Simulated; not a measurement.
# 2H-MoS2 on ZrC(111): work function and capacitance

Wanted: Δφ, ε and EOT of 2H-MoS2 on ZrC(111).

Main program and level: unnamed code; plane-wave DFT, LDA, built-in PAW.

### 1. Set-up

The cell holds 7 atoms: 4 Zr and 3 C. Cell: a = 3.180 Å, b = 3.180 Å, c = 26.433 Å, α = 90.0°, β = 90.0°, γ = 120.0°. Vacuum lies along c.

### 2. The bare metal

The metal alone, strained to the film's lattice, gives the work function from which the change is counted. The dipole correction removes the false field that a one-sided slab makes across the periodic vacuum, so each face gets a flat vacuum level of its own.

input.yaml reads:

```yaml
crystal:
  lattice:
    - [3.18, 0.0, 0.0]
    - [-1.59, 2.753960784, 0.0]
    - [0.0, 0.0, 26.4330189692]
  atoms:
    - { symbol: Zr, position: [0.66666667, 0.33333333, 0.3404832422] }
    - { symbol: C, position: [0.0, 0.0, 0.3936554948] }
    - { symbol: Zr, position: [0.33333333, 0.66666667, 0.4468277474] }
    - { symbol: C, position: [0.66666667, 0.33333333, 0.5] }
    - { symbol: Zr, position: [0.0, 0.0, 0.5531722526] }
    - { symbol: C, position: [0.33333333, 0.66666667, 0.6063445052] }
    - { symbol: Zr, position: [0.66666667, 0.33333333, 0.6595167578] }
kpoints:
  mp_grid: { grid: [12, 12, 1] }
hamiltonian:
  xc: lda
scf:
  occupations: { method: fermi_dirac, width: 0.1 }
  convergence: { dr2_threshold: 1.0e-09 }
efield:
  axis: 3
  dipole_correction: true
  ramp_position: 0.97
  ramp_width: 0.06
relax:
  f_tol: 0.01
  max_steps: 90
  constraints: [{ sites: [0, 1, 2] }]
output:
  write_potential: true
  write_density: true
  volumetric_format: npy
```

Run with:

```console
> dft run input.yaml --threads 4 --pin off --max-ram 12288MiB --backend cpu --events-out ev --progress --plain --runs-dir out
```

Numbers of over 12 decimals in the logs are rounded to 6 here.

What it wrote:

```text
Engine: dft, aarch64-unknown-linux-gnu
Pseudopotentials: kind: paw
Pseudopotential: Zr, paw, valence charge 12, recommended cutoff 420 eV (normal), Zr.paw
Pseudopotential: C, paw, valence charge 4, recommended cutoff 420 eV (normal), C.paw
Functional definition: SPW92
  exchange = slater_x
  correlation = pw_c
Crystal: 7 atoms, lattice volume = 231.490 Å³
Basis set: ecut = 420 eV, 4577 PW (Γ)
Bands: 37, of which v1, the nominal top of the filled ones, is band 30 counted from 1 (29 counted from 0)
Symmetry: 6 space group operations
k-points: 19 of 144 (time reversal used)
Non-local potential: Zr, projectors of the file, l = 0: 3, l = 1: 2, l = 2: 2, l = 3: 2
Non-local potential: C, projectors of the file, l = 0: 2, l = 1: 2, l = 2: 1
PAW form: soft (Blöchl's): semilocal exchange-correlation on the pseudo side does not see the compensation charge
PAW frozen core: Zr, regenerated for the run's functional, and the local potential with it (the file was generated under x = pbe(κ = 0.804, μ = 0.219515), c = pbe(β = 0.066725))
PAW frozen core: C, regenerated for the run's functional, and the local potential with it (the file was generated under x = pbe(κ = 0.804, μ = 0.219515), c = pbe(β = 0.066725))
PAW one-centre angular grid: Zr, 590 points (default); XC on 64 Gauss nodes
PAW one-centre angular grid: C, 110 points (default); XC on 64 Gauss nodes
Initial density: superposition of atomic densities (neutral atoms: chi_scale 0, normalization atom), corrected by the library's trained network
Initial wavefunctions: pseudopotential atomic-orbital guess
Functional: x = slater, c = lda
SCF iter   1: F=—  HF=-17041.961003 eV  |F-HF|=—  |Δ(HF+E_count)|=         —  Δρ=7.31e-3  dr2=2.13e0  ethr=1.77e-3  p=-0.000 e·Å  D=-3.28e-14 V/Å  ΔV_dip=0.00 eV  dr2_dipole=1.81e-6  V_vac-E_F(+/−)=5.12/5.12 eV  ⟨swp⟩=6.7  Hψ=3233  notcnv=0
efield: sawtooth ramp at fractional position 0.9700 (set: `efield.ramp_position`, or a place that a band, a saddle search or an elastic batch's reference lends), width 0.0600; the density the first Hamiltonian is built on has a dipole p = -0.000 e·Å; the dipole correction subtracts the counter field D = -3.28e-14 V/Å, which shifts the + side's vacuum level by +0.00 eV against the − side's; the planar-averaged density in the ramp window peaks in size at 1.8e-5 e/Å³
preconditioner: auto → LDOS  [metal: Δε(μ)=0.043 eV  Ē_g=5.917 eV  σ=0.100 eV  W_gap=0.11  n_scr=18 (ndim 8)  ℏωp=12.9 eV  f_vac=0.510  D(μ)=6.35/eV (n_scr^D=18)  β→1.0]
SCF iter   2: F=—  HF=-17041.846378 eV  |F-HF|=—  |Δ(HF+E_count)|=   1.15e-1  Δρ=3.12e-3  dr2=2.70e-2  ethr=1.77e-3  p=0.000 e·Å  D=1.60e-5 V/Å  ΔV_dip=-0.00 eV  dr2_dipole=1.61e-6  V_vac-E_F(+/−)=4.59/4.59 eV  ⟨swp⟩=2.6  Hψ=1026  notcnv=0
SCF iter   3: F=—  HF=-17041.849307 eV  |F-HF|=—  |Δ(HF+E_count)|=   2.93e-3  Δρ=1.32e-3  dr2=9.60e-3  ethr=4.50e-5  p=-0.000 e·Å  D=-3.13e-6 V/Å  ΔV_dip=0.00 eV  dr2_dipole=4.57e-8  V_vac-E_F(+/−)=4.54/4.54 eV  ⟨swp⟩=2.0  Hψ=1241  notcnv=0
SCF iter   4: F=—  HF=-17041.847922 eV  |F-HF|=—  |Δ(HF+E_count)|=   1.39e-3  Δρ=4.08e-4  dr2=6.35e-4  ethr=1.60e-5  p=0.000 e·Å  D=3.54e-7 V/Å  ΔV_dip=-0.00 eV  dr2_dipole=1.97e-8  V_vac-E_F(+/−)=4.50/4.50 eV  ⟨swp⟩=2.1  Hψ=1140  notcnv=0
SCF iter   5: F=—  HF=-17041.847926 eV  |F-HF|=—  |Δ(HF+E_count)|=   3.60e-6  Δρ=1.14e-4  dr2=4.99e-5  ethr=1.06e-6  p=0.000 e·Å  D=1.19e-7 V/Å  ΔV_dip=-0.00 eV  dr2_dipole=1.47e-9  V_vac-E_F(+/−)=4.49/4.49 eV  ⟨swp⟩=3.2  Hψ=1337  notcnv=0
SCF iter   6: F=—  HF=-17041.847953 eV  |F-HF|=—  |Δ(HF+E_count)|=   2.74e-5  Δρ=4.82e-5  dr2=1.08e-5  ethr=8.31e-8  p=-0.000 e·Å  D=-1.47e-7 V/Å  ΔV_dip=0.00 eV  dr2_dipole=5.38e-12  V_vac-E_F(+/−)=4.48/4.48 eV  ⟨swp⟩=2.2  Hψ=1207  notcnv=0
SCF iter   7: F=—  HF=-17041.847952 eV  |F-HF|=—  |Δ(HF+E_count)|=   9.06e-7  Δρ=1.16e-5  dr2=8.77e-7  ethr=1.80e-8  p=-0.000 e·Å  D=-6.12e-8 V/Å  ΔV_dip=0.00 eV  dr2_dipole=1.25e-11  V_vac-E_F(+/−)=4.48/4.48 eV  ⟨swp⟩=2.1  Hψ=1209  notcnv=0
SCF iter   8: F=—  HF=-17041.847807 eV  |F-HF|=—  |Δ(HF+E_count)|=   1.46e-4  Δρ=4.08e-6  dr2=8.05e-8  ethr=1.46e-9  p=-0.000 e·Å  D=-2.93e-8 V/Å  ΔV_dip=0.00 eV  dr2_dipole=1.23e-13  V_vac-E_F(+/−)=4.47/4.47 eV  ⟨swp⟩=2.5  Hψ=1146  notcnv=0
SCF iter   9: F=—  HF=-17041.847807 eV  |F-HF|=—  |Δ(HF+E_count)|=   5.65e-8  Δρ=1.41e-6  dr2=8.41e-9  ethr=1.34e-10  p=-0.000 e·Å  D=-1.85e-8 V/Å  ΔV_dip=0.00 eV  dr2_dipole=4.18e-13  V_vac-E_F(+/−)=4.47/4.47 eV  ⟨swp⟩=2.0  Hψ=981  notcnv=0
SCF iter  10: F=—  HF=-17041.847807 eV  |F-HF|=—  |Δ(HF+E_count)|=   2.20e-9  Δρ=5.37e-7  dr2=1.40e-9  ethr=1.67e-12  p=-0.000 e·Å  D=-5.76e-9 V/Å  ΔV_dip=0.00 eV  dr2_dipole=1.57e-14  V_vac-E_F(+/−)=4.47/4.47 eV  ⟨swp⟩=9.2  Hψ=4773  notcnv=0
SCF iter  11: F=-17041.847807 eV  HF=-17041.847807 eV  |F-HF|=1.82e-11  |Δ(HF+E_count)|=  5.57e-10  Δρ=1.37e-7  dr2=5.11e-11  ethr=1.67e-12  p=-0.000 e·Å  D=-5.99e-10 V/Å  ΔV_dip=0.00 eV  dr2_dipole=4.59e-19  V_vac-E_F(+/−)=4.47/4.47 eV  ⟨swp⟩=8.2  Hψ=4185  notcnv=0
SCF 1 converged in 11 iterations: F = -17041.847807 eV  dr2 = 5.11e-11
  greatest PAW one-centre occupation: 0.998 electrons in one spin orbital (limit 2), on the Zr atom at site 0 (counted from 0), in its partial waves of l = 0
relax step   1: F+E_penalty+E_count = -17041.84780662 eV  Δ(F+E_penalty+E_count) = +0.000e0 eV  max|allowed force component| = 2.267e0 eV/Å  Δτ_max = 0.0000 Å  (11 SCF iters, accepted)
Initial density: handed on by an earlier stage of this run
Initial wavefunctions: those handed on with the density
iter 1 solved again at ethr=1.24e-3 eV; its pass at ethr=3.10e-3 eV (dr2=7.46e-1 eV) is discarded
SCF iter   1: F=—  HF=-17042.191497 eV  |F-HF|=—  |Δ(HF+E_count)|=         —  Δρ=9.44e-3  dr2=6.07e-1  ethr=1.24e-3  p=0.000 e·Å  D=4.45e-9 V/Å  ΔV_dip=-0.00 eV  dr2_dipole=1.38e-1  V_vac-E_F(+/−)=4.46/4.46 eV  ⟨swp⟩=1.3  Hψ=2708  notcnv=0
efield: sawtooth ramp at fractional position 0.9700 (set: `efield.ramp_position`, or a place that a band, a saddle search or an elastic batch's reference lends), width 0.0600; the density the first Hamiltonian is built on has a dipole p = 0.000 e·Å; the dipole correction subtracts the counter field D = 4.45e-9 V/Å, which shifts the + side's vacuum level by -0.00 eV against the − side's; the planar-averaged density in the ramp window peaks in size at 4.3e-7 e/Å³
preconditioner: auto → LDOS  [metal: Δε(μ)=0.026 eV  Ē_g=6.009 eV  σ=0.100 eV  W_gap=0.06  n_scr=18 (ndim 8)  ℏωp=12.9 eV  f_vac=0.521  D(μ)=5.96/eV (n_scr^D=18)  β→1.0]
[...]
SCF iter   9: F=—  HF=-17042.170264 eV  |F-HF|=—  |Δ(HF+E_count)|=   3.07e-8  Δρ=2.07e-6  dr2=9.61e-9  ethr=6.96e-10  p=-0.006 e·Å  D=-4.51e-3 V/Å  ΔV_dip=0.12 eV  dr2_dipole=7.55e-11  V_vac-E_F(+/−)=4.63/4.51 eV  ⟨swp⟩=2.3  Hψ=1086  notcnv=0
SCF iter  10: F=—  HF=-17042.170264 eV  |F-HF|=—  |Δ(HF+E_count)|=   1.76e-8  Δρ=7.78e-7  dr2=2.22e-9  ethr=1.67e-12  p=-0.006 e·Å  D=-4.51e-3 V/Å  ΔV_dip=0.12 eV  dr2_dipole=4.33e-10  V_vac-E_F(+/−)=4.63/4.51 eV  ⟨swp⟩=10.0  Hψ=5247  notcnv=0
SCF iter  11: F=-17042.170264 eV  HF=-17042.170264 eV  |F-HF|=1.09e-11  |Δ(HF+E_count)|=   2.74e-9  Δρ=3.20e-7  dr2=3.09e-10  ethr=1.67e-12  p=-0.006 e·Å  D=-4.51e-3 V/Å  ΔV_dip=0.12 eV  dr2_dipole=3.30e-13  V_vac-E_F(+/−)=4.63/4.51 eV  ⟨swp⟩=8.3  Hψ=4419  notcnv=0
SCF 3 converged in 11 iterations: F = -17042.170264 eV  dr2 = 3.09e-10
relax step   3: F+E_penalty+E_count = -17042.17026395 eV  Δ(F+E_penalty+E_count) = -5.229e-2 eV  max|allowed force component| = 5.798e-1 eV/Å  Δτ_max = 0.1977 Å  (11 SCF iters, accepted)
[...]
relax step   4: F+E_penalty+E_count = -17042.19849020 eV  Δ(F+E_penalty+E_count) = -2.823e-2 eV  max|allowed force component| = 6.695e-2 eV/Å  Δτ_max = 0.0829 Å  (10 SCF iters, accepted)
[...]
relax step   5: F+E_penalty+E_count = -17042.19881072 eV  Δ(F+E_penalty+E_count) = -3.205e-4 eV  max|allowed force component| = 1.154e-2 eV/Å  Δτ_max = 0.0057 Å  (8 SCF iters, accepted)
SCF iter   1: F=—  HF=-17042.198972 eV  |F-HF|=—  |Δ(HF+E_count)|=         —  Δρ=6.34e-5  dr2=2.10e-5  ethr=6.44e-7  p=-0.007 e·Å  D=-5.18e-3 V/Å  ΔV_dip=0.14 eV  dr2_dipole=1.04e-6  V_vac-E_F(+/−)=4.63/4.49 eV  ⟨swp⟩=2.0  Hψ=1073  notcnv=0
efield: sawtooth ramp at fractional position 0.9700 (set: `efield.ramp_position`, or a place that a band, a saddle search or an elastic batch's reference lends), width 0.0600; the density the first Hamiltonian is built on has a dipole p = -0.007 e·Å; the dipole correction subtracts the counter field D = -5.18e-3 V/Å, which shifts the + side's vacuum level by +0.14 eV against the − side's; the planar-averaged density in the ramp window peaks in size at 5.3e-7 e/Å³
preconditioner: auto → LDOS  [metal: Δε(μ)=0.031 eV  Ē_g=6.018 eV  σ=0.100 eV  W_gap=0.08  n_scr=18 (ndim 8)  ℏωp=12.9 eV  f_vac=0.521  D(μ)=5.33/eV (n_scr^D=16)  β→1.0]
SCF iter   2: F=—  HF=-17042.198971 eV  |F-HF|=—  |Δ(HF+E_count)|=   1.67e-6  Δρ=4.40e-5  dr2=1.59e-5  ethr=3.51e-8  p=-0.007 e·Å  D=-5.18e-3 V/Å  ΔV_dip=0.14 eV  dr2_dipole=2.26e-6  V_vac-E_F(+/−)=4.63/4.49 eV  ⟨swp⟩=2.0  Hψ=1126  notcnv=0
SCF iter   3: F=—  HF=-17042.198967 eV  |F-HF|=—  |Δ(HF+E_count)|=   4.17e-6  Δρ=7.07e-6  dr2=7.19e-7  ethr=2.65e-8  p=-0.007 e·Å  D=-5.19e-3 V/Å  ΔV_dip=0.14 eV  dr2_dipole=3.06e-7  V_vac-E_F(+/−)=4.63/4.49 eV  ⟨swp⟩=2.0  Hψ=935  notcnv=0
SCF iter   4: F=—  HF=-17042.198820 eV  |F-HF|=—  |Δ(HF+E_count)|=   1.46e-4  Δρ=4.11e-6  dr2=2.61e-7  ethr=1.20e-9  p=-0.007 e·Å  D=-5.19e-3 V/Å  ΔV_dip=0.14 eV  dr2_dipole=8.71e-8  V_vac-E_F(+/−)=4.63/4.49 eV  ⟨swp⟩=2.9  Hψ=1268  notcnv=0
SCF iter   5: F=—  HF=-17042.198820 eV  |F-HF|=—  |Δ(HF+E_count)|=  1.16e-10  Δρ=9.84e-7  dr2=4.49e-9  ethr=4.36e-10  p=-0.007 e·Å  D=-5.20e-3 V/Å  ΔV_dip=0.14 eV  dr2_dipole=1.77e-10  V_vac-E_F(+/−)=4.63/4.49 eV  ⟨swp⟩=1.8  Hψ=743  notcnv=0
SCF iter   6: F=—  HF=-17042.198820 eV  |F-HF|=—  |Δ(HF+E_count)|=   1.16e-9  Δρ=4.05e-7  dr2=1.28e-9  ethr=1.67e-12  p=-0.007 e·Å  D=-5.20e-3 V/Å  ΔV_dip=0.14 eV  dr2_dipole=3.25e-10  V_vac-E_F(+/−)=4.63/4.49 eV  ⟨swp⟩=9.3  Hψ=5057  notcnv=0
SCF iter   7: F=-17042.198820 eV  HF=-17042.198820 eV  |F-HF|=7.28e-12  |Δ(HF+E_count)|=  1.93e-10  Δρ=1.08e-7  dr2=5.74e-11  ethr=1.67e-12  p=-0.007 e·Å  D=-5.20e-3 V/Å  ΔV_dip=0.14 eV  dr2_dipole=1.12e-12  V_vac-E_F(+/−)=4.63/4.49 eV  ⟨swp⟩=7.5  Hψ=3834  notcnv=0
SCF 6 converged in 7 iterations: F = -17042.198820 eV  dr2 = 5.74e-11
relax step   6: F+E_penalty+E_count = -17042.19882021 eV  Δ(F+E_penalty+E_count) = -9.491e-6 eV  max|allowed force component| = 1.151e-4 eV/Å  Δτ_max = 0.0009 Å  (7 SCF iters, accepted)
NSCF: frozen V_eff on 19 k-points
the band table was solved once a step of the walk had ended and its energy, with any forces and stress, was formed, with the checks that follow a solve (3154 applications of the Hamiltonian). They found nothing against the state; the energy, forces and stress were not computed again (output.eigenvalues in the input reference)
WARN: The output density's exchange-correlation potential varies sharply where the density is thin. Do not read a vacuum level from v_tot or v_xc, or from such a field of the output density. On a cell that repeats whose density bears no net charge and no dipole along the vacuum's axis use v_es (v_loc + v_h of the components); under efield.dipole_correction with no amplitude use v_es + v_field, which holds any externa [...]
SCF converged after 7 iterations
Free energy (F): -17042.198820 eV
Harris-Foulkes:  -17042.198820 eV  (|F-HF|=7.28e-12)
Internal energy: -17042.021402 eV  (E = F + TS)
E sigma→0 (E₀):  -17042.110111 eV
Entropy (-TS):   -0.177418 eV (-25.345 meV/atom)
Fermi energy:    3.895009 eV
Dipole field:    D = -0.005197 V/Å  (p = -0.006649 e·Å, saw-weighted, corrected)
Work function:   Φ+ = 4.6300 eV   Φ− = 4.4926 eV
Levels:          The Fermi level and band energies are counted from a zero that moves with the ramp; work functions are not
--- Per-component energies (eV) ---
  E_band       = -898.635193
  E_kinetic    = 1615.934232
  E_local      = -64757.945854  (includes V_loc(G=0)·N_el)
  E_nonlocal   = 416.818016
  E_hartree    = 31565.309528
  E_xc         = -792.428594
  E_vxc        = -950.038360  (∫ρ·V_xc dr)
  E_paw        = -11669.863621  (= ΣΔE_a)
  E_vpaw       = -353.991024  (= ΣTr[D̂ρ^β])
  E_aug_tail   = 0.000116  (compensation charges beyond the density's cutoff)
  E_efield     = 0.000017  (sawtooth field / dipole correction)
  E_vefield    = -0.031335  (∫n·V_field dr)
  E_ewald      = 26578.484657
  E_core_change = 1.670101  (= ΣΔE_core)
  E_smearing   = -0.177418  (= −TS)
  E_closure    = -0.000000  (closes the sum)
  Σ components = -17042.198820   (vs F -17042.198820, Δ=0.00e0)
--- Forces (eV/Å), atoms counted from 1 ---
  atom   1  Zr    -0.00000000    -0.00000000     2.49153291
  atom   2  C      0.00000000     0.00000000    -1.71450495
  atom   3  Zr     0.00000000    -0.00000000    -0.77712866
  atom   4  C     -0.00000000    -0.00000000     0.00000588
  atom   5  Zr     0.00000000     0.00000000     0.00011512
  atom   6  C     -0.00000000    -0.00000000     0.00005320
  atom   7  Zr     0.00000000     0.00000000    -0.00008102
  max |Σ_I F_I| component: 7.53e-6 eV/Å
--- Band table (eV; the first three rows and the last of 19) ---
  k-point 0: bands = [... 26 lower, 2.9850, 2.9850, 3.2071, 3.3885, 3.9887, 4.9446, 4.9446, 5.8212, ... 3 higher]
  k-point 1: bands = [... 26 lower, 2.5119, 2.9369, 3.2647, 3.4411, 4.1093, 4.5256, 5.1024, 5.3168, ... 3 higher]
  k-point 2: bands = [... 26 lower, 1.8311, 2.8085, 3.1736, 3.4504, 3.7771, 4.4777, 4.8358, 5.5457, ... 3 higher]
  k-point 18: bands = [... 26 lower, 1.2548, 1.3671, 3.8399, 3.9087, 4.1020, 4.2633, 6.4160, 6.9134, ... 3 higher]
--- Relaxed structure (6 steps of the walk, 6 accepted, 0 SCFs on fresh bases) ---
  F+E_penalty+E_count = -17042.19882021 eV   max|allowed force component| = 1.151e-4 eV/Å
  atoms:
    - { symbol: Zr, position: [0.666667, 0.333333, 0.340483] }
    - { symbol: C, position: [5.211250928537754e-17, 5.2867763131549054e-17, 0.393655] }
    - { symbol: Zr, position: [0.333333, 0.666667, 0.446828] }
    - { symbol: C, position: [0.666667, 0.333333, 0.497973] }
    - { symbol: Zr, position: [5.382083369931908e-17, 5.2867763131549054e-17, 0.547619] }
    - { symbol: C, position: [0.333333, 0.666667, 0.603568] }
    - { symbol: Zr, position: [0.666667, 0.333333, 0.647642] }
```

The job ended after 26 s (4 threads of Arm Neoverse V1, shared host; peak memory 0.58 GiB).

Relaxation path:

```
step  energy less that of the first step (eV)  largest force component (eV/Å)
   1                                   0.0000                          2.2669
   2                                  -0.2702                          1.2939
   3                                  -0.3225                          0.5798
   4                                  -0.3507                          0.0669
   5                                  -0.3510                          0.0115
   6                                  -0.3510                          0.0001
```

Forces are held to the 6 operations that the run works with; a distortion that breaks them can't arise in this run.

The atoms that moved most (Å):

```
atom     dx     dy      dz  length
 Zr7  0.000  0.000  -0.314   0.314
 Zr5  0.000  0.000  -0.147   0.147
  C6  0.000  0.000  -0.073   0.073
  C4  0.000  0.000  -0.054   0.054
```

This step gave:

* energy at zero smearing: -17042.1101 eV
* work function, upper face: 4.630 eV
* work function, lower face: 4.493 eV
* dipole along the normal: -0.006649 e·Å
* step between the vacuum levels: 0.1374 eV

Running mean over 2.811 and then 6.263 Å of the planar mean; the ramp of the sawtooth is left out. Electron's electrostatic potential energy less the Fermi level against z:

```
z (Å)  electron's electrostatic potential energy less the Fermi level (eV)
    4                                                                 4.22
    5                                                                 3.10
    6                                                                 1.13
    7                                                                -1.20
    8                                                                -3.51
    9                                                                -5.81
   10                                                                -8.08
   11                                                                -9.67
   12                                                                -10.2
   13                                                                -10.4
   14                                                                -10.5
   15                                                                -10.2
   16                                                                -8.75
   17                                                                -6.48
   18                                                                -4.13
   19                                                                -1.64
   20                                                                0.848
   21                                                                 3.00
   22                                                                 4.27
   23                                                                 4.57
```

The relaxation took 6 steps and lowered the energy by 0.35 eV; the largest force on the free atoms ends at 1.2e-4 eV/Å.

The work function of the upper face is 4.63 eV.

[end of part 1 of 5]

[Logs are printed without paths, hosts, clocks, repeated set-up lines and the standing remarks that a program may print on its own settings, such as how far it seeks lower states.]

[Hosts, paths, dates, database ids (printed as entryN), source tags and the programs' standing remarks are cut or masked in the printed files.]

[Maps of the electrostatic potential energy from the program leave out the sawtooth potential of an applied field or a dipole correction, so their vacuum need not be flat; planar profiles and work functions include it.]
